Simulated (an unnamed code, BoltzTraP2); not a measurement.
## Band extrema and thermoelectric coefficients of Ga2AsP (invented, CuAu-ordered zincblende type)

How do electrons and holes move in Ga2AsP (invented, CuAu-ordered zincblende type)? Find the band edges, their curvature and the transport coefficients against doping.

Method: DFT PBEsol, scalar-relativistic, plane waves, PAW, in the unnamed code.

Report form: the programs' logs are mostly left out.

## (1) Set-up

The structure is tetragonal, space group P-4m2 (No. 115). The conventional cell has a = 3.887 Å, b = 3.887 Å, c = 5.496 Å, α = 90.00°, β = 90.00°, γ = 90.00°. Nearest to P lie 4 Ga at 2.38 Å. Nearest to As lie 4 Ga at 2.38 Å. Nearest to Ga lie 2 P at 2.38 Å and 2 As at 2.38 Å. Farther neighbours are not listed.

## (2) A first look on a coarse mesh

A coarse mesh with broad smearing shows cheaply whether there is a gap and how far the cell is from rest. The later settings follow from it.

The input, input.yaml:

```yaml
crystal:
  lattice:
    - [3.88652, 0.0, 0.0]
    - [0.0, 3.88652, 0.0]
    - [0.0, 0.0, 5.49637]
  atoms:
    - { symbol: P, position: [0.0, 0.0, 0.0] }
    - { symbol: As, position: [0.5, 0.5, 0.5] }
    - { symbol: Ga, position: [0.0, 0.5, 0.25] }
    - { symbol: Ga, position: [0.5, 0.0, 0.75] }
kpoints:
  mp_grid: { grid: [6, 6, 4] }
hamiltonian:
  xc: pbesol
scf:
  occupations: { method: gaussian, width: 0.1 }
output:
  forces: true
  stress: true
  eigenvalues: true
```

On the command line:

```
> dft run input.yaml --threads 2 --pin off --max-ram 5120MiB --backend cpu --events-out ev --progress --plain --runs-dir out
```

Wall time 3.6 s (2 threads of Intel Xeon Platinum 8488C (Sapphire Rapids), shared host); peak memory 0.39 GiB; 6.9 s of CPU time.

A gap read on the k-mesh alone can miss the band edges.

This step gave:

| Property | Result |
| --- | --- |
| free energy | -13040.8159 eV |
| pressure | 2.423 GPa |
| energy per atom | -3260.2040 eV |
| volume per atom | 20.76 Å³ |
| VBM k | 0, 0, 0 |
| CBM k | 0, 0, 0 |
| gap on the ground-state mesh | 1.304 eV |
| direct gap on the ground-state mesh | 1.304 eV |

Force by atom:

| atom | x (eV/Å) | y (eV/Å) | z (eV/Å) | size |
| --- | --- | --- | --- | --- |
| P1 | 0.000 | 0.000 | 0.000 | 0.000 |
| As2 | 0.000 | 0.000 | 0.000 | 0.000 |
| Ga3 | 0.000 | 0.000 | -0.769 | 0.769 |
| Ga4 | 0.000 | 0.000 | 0.769 | 0.769 |

The cell starts compressed (2.4 GPa), and the mesh shows a gap of 1.30 eV.

## (3) Rough relaxation

The start is far from rest, so a rough relaxation on the coarse mesh comes first.

input.yaml: that of step 2 with these lines changed.

```diff
@@ -20 +20,6 @@
   eigenvalues: true
+relax:
+  adjacent_minimum: "off"
+  f_tol: 0.05
+  max_steps: 80
+  cell: { stress_tol: 0.5 }
```

It took 8.6 s on 2 threads; peak memory 0.45 GiB; 17 s of CPU time.

Relaxation path:

| step | energy less that of the first step (eV) | largest force component (eV/Å) | pressure (GPa) | volume (Å³) |
| --- | --- | --- | --- | --- |
| 1 | 0.0000 | 0.7691 | 2.42 | 83.02 |
| 2 | -0.0529 | 0.0014 | 0.39 | 84.90 |
| 3* | -0.0533 | 0.0015 | 0.40 | 84.90 |

Relaxation steps marked * repeat the geometry before them on a plane-wave basis chosen anew for their cell, so energy and pressure can jump there.

Forces are held to the 8 operations that the run works with; a distortion that breaks them can't arise in this run.

| conventional cell, symmetrised | before | after | change |
| --- | --- | --- | --- |
| a (Å) | 3.887 | 3.921 | +0.9 % |
| b (Å) | 3.887 | 3.921 | +0.9 % |
| c (Å) | 5.496 | 5.523 | +0.5 % |
| volume (Å³/atom) | 20.76 | 21.22 | +2.3 % |

The atoms that moved most (Å, as changes of fractional coordinates times the final cell):

| atom | dx | dy | dz | length |
| --- | --- | --- | --- | --- |
| Ga4 | 0.000 | 0.000 | 0.049 | 0.049 |
| Ga3 | 0.000 | 0.000 | -0.049 | 0.049 |

Numbers from this step:

| Quantity | Value |
| --- | --- |
| free energy | -13040.8692 eV |
| pressure | 0.3965 GPa |
| energy per atom | -3260.2173 eV |
| volume per atom | 21.22 Å³ |
| gap on the ground-state mesh | 1.080 eV |
| direct gap on the ground-state mesh | 1.080 eV |

The relaxation ends with a largest force component of 0.0015 eV/Å and a pressure of 0.40 GPa.

## (4) Relaxation

Band edges move by tens of meV for each per cent of volume, so cell and ions are relaxed before anything is read from the bands.

The input, input.yaml:

```yaml
crystal:
  lattice:
    - [3.9206363224, 0.0, 0.0]
    - [0.0, 3.9206363224, 0.0]
    - [0.0, 0.0, 5.5231223347]
  atoms:
    - { symbol: P, position: [0.0, 0.0, 0.0] }
    - { symbol: As, position: [0.5, 0.5, 0.5] }
    - { symbol: Ga, position: [0.0, 0.5, 0.2410955348] }
    - { symbol: Ga, position: [0.5, 0.0, 0.7589044652] }
kpoints:
  mp_grid: { grid: [8, 8, 6] }
hamiltonian:
  xc: pbesol
scf:
  occupations: { method: gaussian, width: 0.02 }
output:
  forces: true
  stress: true
  eigenvalues: true
  write_density: true
  write_potential: true
  elf: true
  volumetric_format: npy
relax:
  adjacent_minimum: "off"
  f_tol: 0.005
  max_steps: 80
  cell: { stress_tol: 0.05 }
```

It took 25 s on 2 threads; peak memory 0.5 GiB.

Step by step:

| step | energy less that of the first step (eV) | largest force component (eV/Å) | pressure (GPa) | volume (Å³) |
| --- | --- | --- | --- | --- |
| 1 | 0.0000 | 0.0029 | 0.40 | 84.90 |
| 2 | -0.0007 | 0.0059 | 0.09 | 85.24 |
| 3 | -0.0007 | 0.0011 | 0.00 | 85.34 |
| 4* | -0.0008 | 0.0011 | 0.00 | 85.34 |

Relaxation steps marked * repeat the geometry before them on a plane-wave basis chosen anew for their cell, so energy and pressure can jump there.

Forces are held to the 8 operations that the run works with; a distortion that breaks them can't arise in this run.

| conventional cell, symmetrised | before | after | change |
| --- | --- | --- | --- |
| a (Å) | 3.921 | 3.922 | +0.0 % |
| b (Å) | 3.921 | 3.922 | +0.0 % |
| c (Å) | 5.523 | 5.548 | +0.5 % |
| volume (Å³/atom) | 21.22 | 21.33 | +0.5 % |

Final coordinates:

```cif
data_structure
_symmetry_space_group_name_H-M 'P 1'
_symmetry_Int_Tables_number 1
_cell_length_a 3.9219
_cell_length_b 3.9219
_cell_length_c 5.5482
_cell_angle_alpha 90.000
_cell_angle_beta 90.000
_cell_angle_gamma 90.000
_cell_volume 85.34
loop_
_atom_site_label
_atom_site_type_symbol
_atom_site_fract_x
_atom_site_fract_y
_atom_site_fract_z
_atom_site_occupancy
P1 P 0.00000 0.00000 0.00000 1
As2 As 0.50000 0.50000 0.50000 1
Ga3 Ga 0.00000 0.50000 0.24111 1
Ga4 Ga 0.50000 0.00000 0.75889 1
```

This step gave:

| Item | Value |
| --- | --- |
| free energy | -13040.8828 eV |
| pressure | 8.86e-4 GPa |
| energy per atom | -3260.2207 eV |
| volume per atom | 21.33 Å³ |
| gap on the ground-state mesh | 1.040 eV |
| direct gap on the ground-state mesh | 1.040 eV |

Valence density in the ac plane at fractional y = 0.000, with atoms of P and Ga within 0.2 Å of it. It is the smooth field of the valence electrons, not physical close to the nuclei.

Ten steps, logarithmic in the rise over the least value, from '_' (0 e/Å³) to '@' (40 e/Å³), each cell a mean:
```
__..::::..............::::..
..::::........::......::::::
..........--++++==::........
........::==%%@@##--........
______..::++%%@@%%==....____
________..==**##**--..______
________..::----::..________
__________........__________
____________________________
____________________________
____________________________
____________________________
____________________________
____________________________
____________________________
......__________________....
::......______________....::
........____________........
__..::....__________......__
```
Columns run along a (3.9 Å), rows up along c (5.5 Å). Atoms in or near the plane, at fractional coordinates: P at (0.00, 0.00), Ga at (0.50, 0.76).

Electrostatic potential energy in the ac plane at fractional y = 0.000, with atoms of P and Ga within 0.2 Å of it. With pseudopotentials it is smooth inside the atoms' cores, unlike the true potential.

Values in eV, 19 rows by 14 columns, each cell a mean:
```
-54 -52 -28  -4   5   5   4   3   4   5   4  -9 -38 -53
-43 -34 -12   1   3  -2  -7  -9  -7   0   3  -2 -20 -37
 -9  -4   2   3  -3 -13 -15 -15 -15 -10  -1   3   0  -6
  5   6   6   3  -8 -15 -15 -15 -15 -14  -5   4   6   5
 10   9   8   3  -9 -15 -15 -14 -15 -15  -6   5   9   9
 11  10   9   4  -6 -15 -15 -15 -15 -13  -3   6   9  11
 11  11  10   7   1  -8 -13 -14 -12  -5   3   8  10  11
 11  11  10   9   7   3  -1  -3   0   4   8  10  11  11
 11  11  11  10  10   8   7   7   7   9  10  11  11  11
 12  11  11  11  11  10  10  10  10  10  11  11  11  11
 11  11  11  11  11  11  11  11  11  11  11  11  11  11
 11  11  11  12  12  12  11  11  12  12  12  12  11  11
 11  11  11  11  12  12  12  12  12  12  12  11  11  11
 10  10  11  11  11  12  12  12  12  12  11  11  11  10
  7   8   9  10  11  12  12  12  12  11  11  10   9   8
 -4  -1   4   8  10  11  12  12  11  11  10   7   3  -2
-30 -22  -6   4   9  11  11  11  11  10   8   2 -11 -25
-54 -50 -25  -2   7  10  10  10  10   9   5  -7 -35 -52
-54 -54 -34  -6   5   9   9   9   9   8   4 -12 -44 -54
```
Columns run along a (3.9 Å; values clipped at the 3rd and 97th percentile), rows up along c (5.5 Å). Atoms in or near the plane, at fractional coordinates: P at (0.00, 0.00), Ga at (0.50, 0.76).

ELF in the ac plane at fractional y = 0.000, with atoms of P and Ga within 0.2 Å of it. It is the smooth field of the valence electrons, not physical close to the nuclei.

Ten even steps from '_' (0.01) to '@' (0.89), each cell a mean:
```
__--%%@@%%++--::--**@@@@##..
==##@@@@##--::::::==%%@@@@**
%%@@@@##==::..__..::++%%@@@@
%%%%##++--..______..--**%%%%
++++++--::..__..__..::--++++
::::::::::..______::::::::::
____..::::::::..::::::::..__
______..::::::::::::::..____
______....::::--::::..______
________....::::::..________
______________..____________
____________________________
....______________________..
==--::..______________..--==
##**++--..__________..--++**
%%%%##++--..______..==**##%%
**######++::____..--++######
__::**##**==::..::++####++..
____**%%%%++--::--**%%%%==__
```
Columns run along a (3.9 Å), rows up along c (5.5 Å). Atoms in or near the plane, at fractional coordinates: P at (0.00, 0.00), Ga at (0.50, 0.76).

## (5) Tight relaxation

The runs that follow take small differences, which need a base closer to rest than an ordinary relaxation gives.

The input, input.yaml:

```yaml
crystal:
  lattice:
    - [3.921869496, 0.0, 0.0]
    - [0.0, 3.921869496, 0.0]
    - [0.0, 0.0, 5.5481945668]
  atoms:
    - { symbol: P, position: [0.0, 0.0, 0.0] }
    - { symbol: As, position: [0.5, 0.5, 0.5] }
    - { symbol: Ga, position: [0.0, 0.5, 0.2411116695] }
    - { symbol: Ga, position: [0.5, 0.0, 0.7588883305] }
kpoints:
  mp_grid: { grid: [8, 8, 6] }
hamiltonian:
  xc: pbesol
scf:
  occupations: { method: fixed }
output:
  forces: true
  stress: true
  eigenvalues: true
relax:
  adjacent_minimum: "off"
  f_tol: 0.001
  max_steps: 60
  cell: { stress_tol: 0.01 }
```

Run time: 17 s. Hardware: 2 threads; peak memory 0.5 GiB.

Little changed from the start: no atom moved by 0.005 Å and no cell edge by 0.1 %.

This step gave:

| Item | Value |
| --- | --- |
| pressure | -4.54e-5 GPa |

## (6) Bands over the whole zone

A mesh of 14×14×10 points at fixed density shows where the extrema lie and feeds the interpolation.

The input, input.yaml:

```yaml
crystal:
  lattice:
    - [3.9218627915, 0.0, 0.0]
    - [0.0, 3.9218627915, 0.0]
    - [0.0, 0.0, 5.5482735297]
  atoms:
    - { symbol: P, position: [0.0, 0.0, 0.0] }
    - { symbol: As, position: [0.5, 0.5, 0.5] }
    - { symbol: Ga, position: [0.0, 0.5, 0.2410978705] }
    - { symbol: Ga, position: [0.5, 0.0, 0.7589021295] }
kpoints:
  mp_grid: { grid: [8, 8, 6] }
  band_path:
    path:
      - [[0.0, 0.0, 0.0], [0.0, 0.5, 0.0], [0.5, 0.5, 0.0], [0.0, 0.0, 0.0], [0.0, 0.0, 0.5], [0.0, 0.5, 0.5], [0.5, 0.5, 0.5], [0.0, 0.0, 0.5]]
      - [[0.0, 0.5, 0.0], [0.0, 0.5, 0.5]]
      - [[0.5, 0.5, 0.0], [0.5, 0.5, 0.5]]
    npoints: 8
hamiltonian:
  xc: pbesol
scf:
  occupations: { method: gaussian, width: 0.01 }
  n_extra_bands: 10
output:
  eigenvalues: true
  boltztrap: { nscf_kmesh: [14, 14, 10] }
checkpoint:
  read: start.run
  write: ck
  compress: false
  write_wavefunctions: false
  write_every: 100000
```

It took 20 s on 2 threads; peak memory 0.61 GiB.

Electronic bands along the path, in eV, zero at the Fermi level of the run; v1 is the highest filled band, c1 the lowest empty one:

| point | v4 | v3 | v2 | v1 | c1 | c2 | c3 | c4 |
| --- | --- | --- | --- | --- | --- | --- | --- | --- |
| Γ | -3.29 | -0.56 | -0.52 | -0.52 | 0.52 | 0.91 | 1.05 | 3.21 |
| halfway | -3.49 | -2.87 | -1.93 | -0.79 | 1.36 | 2.12 | 3.56 | 3.70 |
| X | -4.01 | -3.96 | -2.05 | -1.50 | 2.08 | 2.60 | 4.95 | 5.00 |
| halfway | -3.65 | -3.65 | -3.22 | -2.91 | 2.01 | 2.11 | 2.60 | 2.90 |
| M | -3.38 | -3.26 | -3.26 | -3.14 | 0.62 | 1.10 | 1.10 | 1.14 |
| halfway | -4.18 | -3.93 | -2.26 | -2.24 | 1.44 | 2.80 | 4.11 | 4.12 |
| Γ | -3.29 | -0.56 | -0.52 | -0.52 | 0.52 | 0.91 | 1.05 | 3.21 |
| halfway | -3.04 | -2.33 | -1.17 | -1.17 | 0.86 | 1.67 | 2.15 | 2.70 |
| Z | -2.52 | -2.52 | -2.00 | -2.00 | 1.22 | 1.60 | 2.83 | 2.96 |
| halfway | -2.37 | -2.28 | -2.23 | -1.72 | 1.73 | 2.00 | 3.58 | 3.80 |
| R | -1.99 | -1.72 | -1.67 | -1.39 | 0.68 | 0.72 | 3.84 | 3.98 |
| halfway | -3.95 | -3.67 | -2.52 | -2.51 | 2.63 | 2.66 | 3.51 | 3.65 |
| A | -4.16 | -4.16 | -4.00 | -3.98 | 4.02 | 4.11 | 4.16 | 4.16 |
| halfway | -4.09 | -3.87 | -1.85 | -1.70 | 2.25 | 2.41 | 4.74 | 4.87 |
| Z | -2.52 | -2.52 | -2.00 | -2.00 | 1.22 | 1.60 | 2.83 | 2.96 |
| jump to X | -4.01 | -3.96 | -2.05 | -1.50 | 2.08 | 2.60 | 4.95 | 5.00 |
| halfway | -2.90 | -2.87 | -2.02 | -1.44 | 1.64 | 1.86 | 3.90 | 4.08 |
| R | -1.99 | -1.72 | -1.67 | -1.39 | 0.68 | 0.72 | 3.84 | 3.98 |
| jump to M | -3.38 | -3.26 | -3.26 | -3.14 | 0.62 | 1.10 | 1.10 | 1.14 |
| halfway | -3.74 | -3.74 | -3.72 | -3.62 | 1.85 | 2.17 | 2.23 | 2.23 |
| A | -4.16 | -4.16 | -4.00 | -3.98 | 4.02 | 4.11 | 4.16 | 4.16 |

On this path the gap is direct, 1.04 eV, with the valence top at Γ and the conduction bottom at Γ.

## (7) Curvature at the band edges

Central differences along 13 directions give the curvature at each extremum. Two step lengths are used, which the caption names.

input.yaml, the sections that differ from step 6:

```yaml
kpoints:
  mp_grid: { grid: [8, 8, 6] }
output:
  eigenvalues: true
  eigenstates:
    kpoints:
      - [0.0, 0.0, 0.0]
      - [0.004993471, 0.0, 0.0]
      - [0.0, 0.004993471, 0.0]
      - [0.0, 0.0, 0.007064281]
      - [0.003530917, 0.003530917, 0.0]
      - [0.003530917, -0.003530917, 0.0]
      - [0.003530917, 0.0, 0.004995201]
      - [0.003530917, 0.0, -0.004995201]
      [... 204 more points cut here ...]
# crystal, hamiltonian, scf, checkpoint: as in step 6
```

Run time: 19 s. Hardware: 2 threads; peak memory 0.6 GiB; 38 s of CPU time.

This step gave:

| Quantity | Value |
| --- | --- |
| gap | 1.040 eV |
| least direct gap at the extrema | 1.040 eV |

Principal masses from central differences at 0.008 and 0.03 1/Å; none where several bands meet, where no mass tensor could be fitted or where the gap at the point is too small for a parabola. Band extrema:

| band | point | k1 | k2 | k3 | valleys in the zone | degeneracy | E - E_VBM (eV) | direct gap there (eV) | m1 (m_e) | m2 (m_e) | m3 (m_e) | DOS mass of one valley (m_e) | conductivity mass (m_e) | non-parabolicity (1/eV) |
| --- | --- | --- | --- | --- | --- | --- | --- | --- | --- | --- | --- | --- | --- | --- |
| conduction | Γ | 0 | 0 | 0 | 1 | 1 | 1.04 | 1.04 | 0.0701 | 0.0701 | 0.0714 | 0.0706 | 0.0706 | 1.3 |
| conduction | M | -0.5 | -0.5 | 0 | 1 | 1 | 1.138 | 3.757 | 0.21 | 0.423 | 0.423 | 0.335 | 0.316 | - |
| conduction | R | 0 | -0.5 | -0.5 | 2 | 1 | 1.196 | 2.065 | 0.101 | 0.152 | 0.333 | 0.172 | 0.154 | 4.7 |
| valence | Γ | 0 | 0 | 0 | 1 | 2 | 0 | 1.04 | - | - | - | - | - | - |

Cartesian directions of the cell. Directional masses, by row:

| band | point | branch from the edge | offset from the edge (eV) | m along 100 (m_e) | m along 010 (m_e) | m along 001 (m_e) | m along 110 (m_e) | m along 101 (m_e) | m along 011 (m_e) | m along 111 (m_e) |
| --- | --- | --- | --- | --- | --- | --- | --- | --- | --- | --- |
| conduction | Γ | 1 | 0 | 0.0702 | 0.0702 | 0.0715 | 0.0701 | 0.0708 | 0.0708 | 0.0705 |
| conduction | M | 1 | 0 | 0.423 | 0.423 | 0.21 | 0.421 | 0.28 | 0.28 | 0.317 |
| conduction | R | 1 | 0 | 0.101 | 0.328 | 0.151 | 0.155 | 0.121 | 0.21 | 0.154 |
| conduction | R | 2 | 0.0469 | 0.126 | 0.288 | 0.187 | 0.176 | 0.151 | 0.223 | 0.178 |
| valence | Γ | 1 | 0 | 2.66 | 2.66 | 0.355 | 0.351 | 0.632 | 0.632 | 0.353 |
| valence | Γ | 2 | 0 | 0.0551 | 0.0551 | 0.355 | 0.0637 | 0.1 | 0.1 | 0.0914 |
| valence | Γ | 3 | 0.0373 | 0.356 | 0.356 | 0.065 | 0.356 | 0.104 | 0.104 | 0.134 |

The band alignment (eV, zero at the valence-band maximum):

|  | energy (eV) |
| --- | --- |
| conduction Γ | 1.04 |
| conduction M | 1.14 |
| conduction R | 1.20 |
| conduction R | 1.24 |
| valence Γ | 0.00 |
| valence Γ | 0.00 |
| valence Γ | -0.04 |

The refined gap is 1.040 eV, within a few meV of the value on the ground-state mesh.

(Part 1 of 2 ends here.)

[Launcher and loader lines and one remark on files are left out of these logs.]

[Logs are printed without paths, hosts, clocks, repeated set-up lines and the standing remarks that a program may print on its own settings, such as how far it seeks lower states.]

[Hosts, paths, dates, database ids (printed as entryN), source tags and the programs' standing remarks are cut or masked in the printed files.]
